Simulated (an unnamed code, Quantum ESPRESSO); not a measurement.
# Evanescent states of KZnF3, cubic perovskite type, lattice constant set to 4.047 Å, part 2 of 4

Aim: how fast states decay in the gap of KZnF3, cubic perovskite type, lattice constant set to 4.047 Å.

Quantum ESPRESSO 7.5; plane-wave DFT, LDA, GBRV ultrasoft pseudopotentials; cross-check by the unnamed code with PAW datasets.

So far. Step 2 (Self-consistent run): The run needed 10 iterations to bring the estimated error under 1e-09 Ry.

**3. Complex bands with pwcond.x**

Level of this step: complex band structure by pwcond; plane-wave DFT, LDA, GBRV ultrasoft pseudopotentials (Quantum ESPRESSO).

ikind = 0 solves one period of the crystal for all kz, real and complex, at each energy and k across. ewind and epsproj trim the two-dimensional plane-wave basis; nz1 sets the subslabs.

Contents of cbs.in:

```
&inputcond
  outdir = './out'
  prefixl = 'scf'
  band_file = 'cbs'
  ikind = 0
  ewind = 4.0
  epsproj = 1e-05
  nz1 = 7
  energy0 = 6.9
  denergy = -0.23
/
4
  0.00000000 0.00000000 1.00000000
  0.50000000 0.00000000 1.00000000
  0.50000000 0.50000000 1.00000000
  0.25000000 0.00000000 1.00000000
40
```

Run with:

```bash
OMP_NUM_THREADS=1 mpirun -n 2 pwcond.x -in cbs.in > cbs.out
```

The log of the run:

```text
[banner, memory and clock lines left out]
Program PWCOND v.7.5 starts

          URL

     ./out/scf.save/

     IMPORTANT: XC functional enforced from input :
     Exchange-correlation= PZ
                           (   1   1   0   0   0   0   0)
     Any further DFT definition will be discarded
     Please, verify this is what you really want

     Reading collected, re-writing distributed wavefunctions

===== INPUT FILE containing the left lead =====

     GEOMETRY:

     lattice parameter (alat)  =       7.6477  a.u.
     the volume                =     447.2972 (a.u.)^3
     the cross section         =      58.4876 (a.u.)^2
     l of the unit cell        =       1.0000 (alat)
     number of atoms/cell      =            5
     number of atomic types    =            3

     crystal axes: (cart. coord. in units of alat)
               a(1) = (  1.0000  0.0000  0.0000 )
               a(2) = (  0.0000  1.0000  0.0000 )
               a(3) = (  0.0000  0.0000  1.0000 )

   Cartesian axes

     site n.     atom                  positions (alat units)
          1        K      tau(  1)=(  0.0000  0.0000  1.0000  )
          2        F      tau(  2)=(  0.5000  0.5000  1.0000  )
          3        Zn     tau(  3)=(  0.5000  0.5000  0.5000  )
          4        F      tau(  4)=(  0.5000  0.0000  0.5000  )
          5        F      tau(  5)=(  0.0000  0.5000  0.5000  )

     nr1s                      =           32
     nr2s                      =           32
     nr3s                      =           32
     nr1sx                     =           32
     nr2sx                     =           32
     nr3sx                     =           32
     nr1                       =           36
     nr2                       =           36
     nr3                       =           36
     nr1x                      =           36
     nr2x                      =           36
     nr3x                      =           36

 _______________________________
  Radii of nonlocal spheres:

     type       ibeta     ang. mom.          radius (alat units)
       K          1         0                    0.2648
       K          2         0                    0.2648
       K          3         1                    0.2648
       K          4         1                    0.2648
       K          5         2                    0.2648
       K          6         2                    0.2648
       F          1         0                    0.1846
       F          2         0                    0.1846
       F          3         1                    0.1846
       F          4         1                    0.1846
       Zn         1         0                    0.2380
       Zn         2         0                    0.2380
       Zn         3         1                    0.2380
       Zn         4         1                    0.2380
       Zn         5         2                    0.2380
       Zn         6         2                    0.2380
----- General information -----

----- Complex band structure calculation -----

     nrx                       =           32
     nry                       =           32
     nz1                       =            7

     energy0               =         6.9E+00
     denergy               =        -2.3E-01
     nenergy               =         40
     ecut2d                =         4.0E+01
     ewind                 =         4.0E+00
     epsproj               =         1.0E-05

     number of k_|| points=    4
                       cryst. coord.
        k(    1) = (   0.0000000   0.0000000), wk =   0.2500000
        k(    2) = (   0.5000000   0.0000000), wk =   0.2500000
        k(    3) = (   0.5000000   0.5000000), wk =   0.2500000
        k(    4) = (   0.2500000   0.0000000), wk =   0.2500000
----- Information about left lead -----

     nocros                   =           26
     noins                    =           34
     norb                     =           86
     norbf                    =           86
     nrz                      =           32

      iorb      type   ibeta   ang. mom.   m       position (alat)
        1        1       1        0        1   taunew(   1)=(  0.0000  0.0000  0.0000)
        2        1       2        0        1   taunew(   2)=(  0.0000  0.0000  0.0000)
        3        1       3        1        1   taunew(   3)=(  0.0000  0.0000  0.0000)
        4        1       3        1        2   taunew(   4)=(  0.0000  0.0000  0.0000)
        5        1       3        1        3   taunew(   5)=(  0.0000  0.0000  0.0000)
        6        1       4        1        1   taunew(   6)=(  0.0000  0.0000  0.0000)
        7        1       4        1        2   taunew(   7)=(  0.0000  0.0000  0.0000)
        8        1       4        1        3   taunew(   8)=(  0.0000  0.0000  0.0000)
        9        1       5        2        1   taunew(   9)=(  0.0000  0.0000  0.0000)
       10        1       5        2        2   taunew(  10)=(  0.0000  0.0000  0.0000)
       11        1       5        2        3   taunew(  11)=(  0.0000  0.0000  0.0000)
       12        1       5        2        4   taunew(  12)=(  0.0000  0.0000  0.0000)
       13        1       5        2        5   taunew(  13)=(  0.0000  0.0000  0.0000)
       14        1       6        2        1   taunew(  14)=(  0.0000  0.0000  0.0000)
       15        1       6        2        2   taunew(  15)=(  0.0000  0.0000  0.0000)
       16        1       6        2        3   taunew(  16)=(  0.0000  0.0000  0.0000)
       17        1       6        2        4   taunew(  17)=(  0.0000  0.0000  0.0000)
       18        1       6        2        5   taunew(  18)=(  0.0000  0.0000  0.0000)
       19        2       1        0        1   taunew(  19)=(  0.5000  0.5000  0.0000)
       20        2       2        0        1   taunew(  20)=(  0.5000  0.5000  0.0000)
       21        2       3        1        1   taunew(  21)=(  0.5000  0.5000  0.0000)
       22        2       3        1        2   taunew(  22)=(  0.5000  0.5000  0.0000)
       23        2       3        1        3   taunew(  23)=(  0.5000  0.5000  0.0000)
       24        2       4        1        1   taunew(  24)=(  0.5000  0.5000  0.0000)
       25        2       4        1        2   taunew(  25)=(  0.5000  0.5000  0.0000)
       26        2       4        1        3   taunew(  26)=(  0.5000  0.5000  0.0000)
       27        3       1        0        1   taunew(  27)=(  0.5000  0.5000  0.5000)
       28        3       2        0        1   taunew(  28)=(  0.5000  0.5000  0.5000)
       29        3       3        1        1   taunew(  29)=(  0.5000  0.5000  0.5000)
       30        3       3        1        2   taunew(  30)=(  0.5000  0.5000  0.5000)
       31        3       3        1        3   taunew(  31)=(  0.5000  0.5000  0.5000)
       32        3       4        1        1   taunew(  32)=(  0.5000  0.5000  0.5000)
       33        3       4        1        2   taunew(  33)=(  0.5000  0.5000  0.5000)
       34        3       4        1        3   taunew(  34)=(  0.5000  0.5000  0.5000)
       35        3       5        2        1   taunew(  35)=(  0.5000  0.5000  0.5000)
       36        3       5        2        2   taunew(  36)=(  0.5000  0.5000  0.5000)
       37        3       5        2        3   taunew(  37)=(  0.5000  0.5000  0.5000)
       38        3       5        2        4   taunew(  38)=(  0.5000  0.5000  0.5000)
       39        3       5        2        5   taunew(  39)=(  0.5000  0.5000  0.5000)
       40        3       6        2        1   taunew(  40)=(  0.5000  0.5000  0.5000)
       41        3       6        2        2   taunew(  41)=(  0.5000  0.5000  0.5000)
       42        3       6        2        3   taunew(  42)=(  0.5000  0.5000  0.5000)
       43        3       6        2        4   taunew(  43)=(  0.5000  0.5000  0.5000)
       44        3       6        2        5   taunew(  44)=(  0.5000  0.5000  0.5000)
       45        2       1        0        1   taunew(  45)=(  0.5000  0.0000  0.5000)
       46        2       2        0        1   taunew(  46)=(  0.5000  0.0000  0.5000)
       47        2       3        1        1   taunew(  47)=(  0.5000  0.0000  0.5000)
       48        2       3        1        2   taunew(  48)=(  0.5000  0.0000  0.5000)
       49        2       3        1        3   taunew(  49)=(  0.5000  0.0000  0.5000)
       50        2       4        1        1   taunew(  50)=(  0.5000  0.0000  0.5000)
       51        2       4        1        2   taunew(  51)=(  0.5000  0.0000  0.5000)
       52        2       4        1        3   taunew(  52)=(  0.5000  0.0000  0.5000)
       53        2       1        0        1   taunew(  53)=(  0.0000  0.5000  0.5000)
       54        2       2        0        1   taunew(  54)=(  0.0000  0.5000  0.5000)
       55        2       3        1        1   taunew(  55)=(  0.0000  0.5000  0.5000)
       56        2       3        1        2   taunew(  56)=(  0.0000  0.5000  0.5000)
       57        2       3        1        3   taunew(  57)=(  0.0000  0.5000  0.5000)
       58        2       4        1        1   taunew(  58)=(  0.0000  0.5000  0.5000)
       59        2       4        1        2   taunew(  59)=(  0.0000  0.5000  0.5000)
       60        2       4        1        3   taunew(  60)=(  0.0000  0.5000  0.5000)
       61        1       1        0        1   taunew(  61)=(  0.0000  0.0000  1.0000)
       62        1       2        0        1   taunew(  62)=(  0.0000  0.0000  1.0000)
       63        1       3        1        1   taunew(  63)=(  0.0000  0.0000  1.0000)
       64        1       3        1        2   taunew(  64)=(  0.0000  0.0000  1.0000)
       65        1       3        1        3   taunew(  65)=(  0.0000  0.0000  1.0000)
       66        1       4        1        1   taunew(  66)=(  0.0000  0.0000  1.0000)
       67        1       4        1        2   taunew(  67)=(  0.0000  0.0000  1.0000)
       68        1       4        1        3   taunew(  68)=(  0.0000  0.0000  1.0000)
       69        1       5        2        1   taunew(  69)=(  0.0000  0.0000  1.0000)
       70        1       5        2        2   taunew(  70)=(  0.0000  0.0000  1.0000)
       71        1       5        2        3   taunew(  71)=(  0.0000  0.0000  1.0000)
       72        1       5        2        4   taunew(  72)=(  0.0000  0.0000  1.0000)
       73        1       5        2        5   taunew(  73)=(  0.0000  0.0000  1.0000)
       74        1       6        2        1   taunew(  74)=(  0.0000  0.0000  1.0000)
       75        1       6        2        2   taunew(  75)=(  0.0000  0.0000  1.0000)
       76        1       6        2        3   taunew(  76)=(  0.0000  0.0000  1.0000)
       77        1       6        2        4   taunew(  77)=(  0.0000  0.0000  1.0000)
       78        1       6        2        5   taunew(  78)=(  0.0000  0.0000  1.0000)
       79        2       1        0        1   taunew(  79)=(  0.5000  0.5000  1.0000)
       80        2       2        0        1   taunew(  80)=(  0.5000  0.5000  1.0000)
       81        2       3        1        1   taunew(  81)=(  0.5000  0.5000  1.0000)
       82        2       3        1        2   taunew(  82)=(  0.5000  0.5000  1.0000)
       83        2       3        1        3   taunew(  83)=(  0.5000  0.5000  1.0000)
       84        2       4        1        1   taunew(  84)=(  0.5000  0.5000  1.0000)
       85        2       4        1        2   taunew(  85)=(  0.5000  0.5000  1.0000)
       86        2       4        1        3   taunew(  86)=(  0.5000  0.5000  1.0000)
 ngper, shell number =          185          28
 ngper, n2d =          185         117
---  E-Ef =    6.9000000  k =    0.0000000   0.0000000
---  ie =          1  ik =          1
 Nchannels of the left tip =            0
 Right moving states:
   k1(2pi/a)   k2(2pi/a)   E-Ef (eV)
 Left moving states:
   k1(2pi/a)   k2(2pi/a)   E-Ef (eV)

---  E-Ef =    6.6700000  k =    0.0000000   0.0000000
---  ie =          2  ik =          1
 Nchannels of the left tip =            0
 Right moving states:
   k1(2pi/a)   k2(2pi/a)   E-Ef (eV)
 Left moving states:
   k1(2pi/a)   k2(2pi/a)   E-Ef (eV)
[... further energies and points left out ...]
---  E-Ef =   -1.8400000  k =    0.2500000   0.0000000
---  ie =         39  ik =          4
 Nchannels of the left tip =            2
 Right moving states:
   k1(2pi/a)   k2(2pi/a)   E-Ef (eV)
  -0.0256099   0.0000000  -1.8400000
   0.2395651  -0.0000000  -1.8400000
 Left moving states:
   k1(2pi/a)   k2(2pi/a)   E-Ef (eV)
   0.0256099   0.0000000  -1.8400000
  -0.2395652  -0.0000000  -1.8400000

---  E-Ef =   -2.0700000  k =    0.2500000   0.0000000
---  ie =         40  ik =          4
 Nchannels of the left tip =            3
 Right moving states:
   k1(2pi/a)   k2(2pi/a)   E-Ef (eV)
  -0.0947012   0.0000000  -2.0700000
   0.2219075  -0.0000000  -2.0700000
  -0.2651073   0.0000000  -2.0700000
 Left moving states:
   k1(2pi/a)   k2(2pi/a)   E-Ef (eV)
   0.0947011   0.0000000  -2.0700000
  -0.2219080  -0.0000000  -2.0700000
   0.2651077   0.0000000  -2.0700000

Note: The following floating-point exceptions are signalling: IEEE_UNDERFLOW_FLAG
Note: The following floating-point exceptions are signalling: IEEE_UNDERFLOW_FLAG
```

This step gave:

| Item | Value |
| --- | --- |
| peak of the smallest κ at the zone centre | 0.481 Å⁻¹ |
| energy of the peak at the zone centre | 0 eV |
| peak of the smallest κ at (1/2, 0) | 0.863 Å⁻¹ |
| peak of the smallest κ at (1/4, 0) | 0.794 Å⁻¹ |

K across = (0, 0) in the cell's reciprocal vectors; values within 0.0025 1/Å of each other count once, columns are sorted by size at each energy, a dash where no further value was kept. Table of Im kz of the slowest decaying states by energy, zero at the highest filled level of the SCF mesh:

| energy (eV) | decay 1 (Å⁻¹) | decay 2 (Å⁻¹) | decay 3 (Å⁻¹) |
| --- | --- | --- | --- |
| -2.07 | 0.236 | 0.259 | 0.552 |
| -1.84 | 0.278 | 0.369 | 1.12 |
| -1.61 | 0.15 | 0.278 | 0.283 |
| -1.38 | 0.364 | 0.381 | 0.529 |
| -1.15 | 0.41 | 0.509 | 0.651 |
| -0.92 | 0.439 | 0.612 | 0.692 |
| -0.69 | 0.458 | 0.705 | 0.723 |
| -0.46 | 0.47 | 0.748 | 0.795 |
| -0.23 | 0.478 | 0.768 | 0.887 |
| 0.00 | 0.481 | 0.784 | 0.946 |
| 0.46 | 0.476 | 0.807 | 0.976 |
| 0.69 | 0.47 | 0.815 | 0.987 |
| 0.92 | 0.461 | 0.821 | 0.976 |
| 1.15 | 0.45 | 0.826 | 0.959 |
| 1.38 | 0.437 | 0.829 | 0.941 |
| 1.61 | 0.421 | 0.83 | 0.924 |
| 1.84 | 0.403 | 0.83 | 0.907 |
| 2.07 | 0.381 | 0.829 | 0.89 |
| 2.30 | 0.357 | 0.827 | 0.874 |
| 2.53 | 0.329 | 0.824 | 0.858 |
| 2.76 | 0.296 | 0.82 | 0.843 |
| 2.99 | 0.256 | 0.815 | 0.827 |
| 3.22 | 0.206 | 0.809 | 0.812 |
| 3.45 | 0.134 | 0.796 | 0.802 |
| 3.68 | 0.78 | 0.794 | 0.954 |
| 3.91 | 0.764 | 0.785 | 0.939 |
| 4.14 | 0.747 | 0.775 | 0.923 |
| 4.37 | 0.73 | 0.764 | 0.908 |
| 4.83 | 0.695 | 0.74 | 0.876 |
| 5.06 | 0.676 | 0.726 | 0.859 |
| 5.29 | 0.657 | 0.71 | 0.842 |
| 5.52 | 0.637 | 0.694 | 0.824 |
| 5.75 | 0.615 | 0.676 | 0.805 |
| 5.98 | 0.593 | 0.656 | 0.785 |
| 6.21 | 0.569 | 0.635 | 0.765 |
| 6.44 | 0.021 | 0.544 | 0.611 |
| 6.67 | 0.097 | 0.517 | 0.585 |
| 6.90 | 0.126 | 0.489 | 0.557 |

K across = (0, 0) in the cell's reciprocal vectors. Table of Re kz of states that move upwards by energy, zero at the highest filled level of the SCF mesh:

| energy (eV) | channel 1 (Å⁻¹) | channel 2 (Å⁻¹) |
| --- | --- | --- |
| -2.07 | -0.268 | - |
| -1.61 | - | - |
| -1.15 | - | - |
| -0.69 | - | - |
| -0.46 | - | - |
| 0.00 | - | - |
| 0.46 | - | - |
| 0.92 | - | - |
| 1.38 | - | - |
| 1.84 | - | - |
| 2.30 | - | - |
| 2.53 | - | - |
| 2.99 | - | - |
| 3.45 | - | - |
| 3.91 | 0.188 | - |
| 4.37 | 0.308 | - |
| 4.83 | 0.402 | - |
| 5.29 | 0.487 | - |
| 5.52 | 0.530 | - |
| 5.98 | 0.619 | - |
| 6.44 | - | - |
| 6.90 | - | - |

K across = (1/2, 0) in the cell's reciprocal vectors; values within 0.0025 1/Å of each other count once, columns are sorted by size at each energy, a dash where no further value was kept. Table of Im kz of the slowest decaying states by energy, zero at the highest filled level of the SCF mesh:

| energy (eV) | decay 1 (Å⁻¹) | decay 2 (Å⁻¹) | decay 3 (Å⁻¹) |
| --- | --- | --- | --- |
| -2.07 | 0.098 | 0.289 | 0.642 |
| -1.84 | 0.085 | 0.324 | 0.4 |
| -1.61 | 0.324 | 0.421 | 0.443 |
| -1.38 | 0.173 | 0.601 | 0.609 |
| -1.15 | 0.36 | 0.712 | 0.724 |
| -0.92 | 0.457 | 0.792 | - |
| -0.69 | 0.526 | 0.832 | 0.846 |
| -0.46 | 0.58 | 0.861 | 0.885 |
| -0.23 | 0.625 | 0.883 | 0.916 |
| 0.00 | 0.664 | 0.899 | 0.941 |
| 0.46 | 0.306 | 0.726 | 0.919 |
| 0.69 | 0.374 | 0.753 | 0.924 |
| 0.92 | 0.431 | 0.776 | 0.927 |
| 1.15 | 0.481 | 0.797 | 0.927 |
| 1.38 | 0.527 | 0.816 | 0.926 |
| 1.61 | 0.571 | 0.832 | 0.923 |
| 1.84 | 0.614 | 0.848 | 0.919 |
| 2.07 | 0.657 | 0.862 | 0.913 |
| 2.30 | 0.701 | 0.874 | 0.905 |
| 2.53 | 0.748 | 0.885 | 0.897 |
| 2.76 | 0.799 | 0.887 | 0.895 |
| 2.99 | 0.857 | 0.876 | 0.904 |
| 3.22 | 0.863 | 0.912 | 0.927 |
| 3.45 | 0.85 | 0.919 | 1.02 |
| 3.68 | 0.835 | 0.925 | 0.971 |
| 3.91 | 0.82 | 0.915 | 0.931 |
| 4.14 | 0.803 | 0.853 | 0.935 |
| 4.37 | 0.785 | 0.79 | 0.939 |
| 4.83 | 0.669 | 0.746 | 0.945 |
| 5.06 | 0.609 | 0.724 | 0.947 |
| 5.29 | 0.55 | 0.701 | 0.933 |
| 5.52 | 0.487 | 0.677 | 0.912 |
| 5.75 | 0.419 | 0.651 | 0.889 |
| 5.98 | 0.34 | 0.623 | 0.866 |
| 6.21 | 0.239 | 0.593 | 0.841 |
| 6.44 | 0.56 | 0.816 | 0.949 |
| 6.67 | 0.524 | 0.789 | 0.948 |
| 6.90 | 0.484 | 0.76 | 0.947 |

K across = (1/2, 1/2) in the cell's reciprocal vectors; values within 0.0025 1/Å of each other count once, columns are sorted by size at each energy, a dash where no further value was kept. Im kz of the slowest decaying states against energy, zero at the highest filled level of the SCF mesh:

| energy (eV) | decay 1 (Å⁻¹) | decay 2 (Å⁻¹) | decay 3 (Å⁻¹) |
| --- | --- | --- | --- |
| -2.07 | 0.852 | 1.25 | 1.39 |
| -1.61 | 0.467 | 0.798 | 0.927 |
| -1.15 | 0.313 | 0.647 | 0.983 |
| -0.69 | 0.471 | 0.743 | 1.13 |
| -0.46 | 0.521 | 0.778 | 1.16 |
| 0.00 | 0.594 | 0.743 | 0.835 |
| 0.46 | 0.248 | 0.646 | 0.881 |
| 0.92 | 0.345 | 0.683 | 0.918 |
| 1.38 | 0.414 | 0.71 | 0.95 |
| 1.84 | 0.469 | 0.728 | 0.977 |
| 2.30 | 0.514 | 0.739 | 1 |
| 2.53 | 0.534 | 0.742 | 1.01 |
| 2.99 | 0.57 | 0.743 | 1.03 |
| 3.45 | 0.602 | 0.739 | 1.04 |
| 3.91 | 0.629 | 0.728 | 1.05 |
| 4.37 | 0.654 | 0.712 | 1.05 |
| 4.83 | 0.676 | 0.69 | 1.04 |
| 5.29 | 0.661 | 0.696 | 0.989 |
| 5.52 | 0.644 | 0.706 | 0.962 |
| 5.98 | 0.604 | 0.723 | 0.906 |
| 6.44 | 0.553 | 0.739 | 0.849 |
| 6.90 | 0.491 | 0.751 | 0.789 |

K across = (1/4, 0) in the cell's reciprocal vectors; values within 0.0025 1/Å of each other count once, columns are sorted by size at each energy, a dash where no further value was kept. Table of Im kz of the slowest decaying states by energy, zero at the highest filled level of the SCF mesh:

| energy (eV) | decay 1 (Å⁻¹) | decay 2 (Å⁻¹) | decay 3 (Å⁻¹) |
| --- | --- | --- | --- |
| -2.07 | 0.297 | 0.53 | 0.647 |
| -1.84 | 0.127 | 0.354 | 0.637 |
| -1.38 | 0.308 | 0.567 | 0.661 |
| -1.15 | 0.412 | 0.685 | 0.718 |
| -0.92 | 0.482 | 0.757 | 0.769 |
| -0.46 | 0.279 | 0.566 | 0.805 |
| -0.23 | 0.433 | 0.577 | 0.819 |
| 0.00 | 0.568 | 0.828 | 0.919 |
| 0.46 | 0.67 | 0.832 | 0.948 |
| 0.69 | 0.713 | 0.827 | 0.963 |
| 0.92 | 0.755 | 0.816 | 0.979 |
| 1.38 | 0.775 | 0.833 | 0.974 |
| 1.61 | 0.746 | 0.871 | 0.951 |
| 1.84 | 0.714 | 0.91 | 0.933 |
| 2.30 | 0.645 | 0.905 | 0.99 |
| 2.53 | 0.61 | 0.893 | 1.03 |
| 2.99 | 0.538 | 0.868 | 1.05 |
| 3.22 | 0.501 | 0.856 | 1.05 |
| 3.45 | 0.461 | 0.842 | 1.02 |
| 3.91 | 0.372 | 0.814 | 0.985 |
| 4.14 | 0.319 | 0.798 | 0.966 |
| 4.37 | 0.254 | 0.782 | 0.947 |
| 4.83 | 0.747 | 0.908 | 1.00 |
| 5.06 | 0.728 | 0.889 | 1 |
| 5.29 | 0.708 | 0.868 | 0.996 |
| 5.75 | 0.665 | 0.825 | 0.986 |
| 5.98 | 0.642 | 0.802 | 0.98 |
| 6.21 | 0.617 | 0.778 | 0.975 |
| 6.67 | 0.564 | 0.725 | 0.963 |
| 6.90 | 0.534 | 0.696 | 0.957 |

[end of part 2 of 4]

[Logs are printed without paths, hosts, clocks, repeated set-up lines and the standing remarks that a program may print on its own settings, such as how far it seeks lower states.]

[Hosts, paths, dates, database ids (printed as entryN), source tags and the programs' standing remarks are cut or masked in the printed files.]

[Maps of the electrostatic potential energy from the unnamed code leave out the sawtooth potential of an applied field or a dipole correction, so their vacuum need not be flat; planar profiles and work functions include it.]
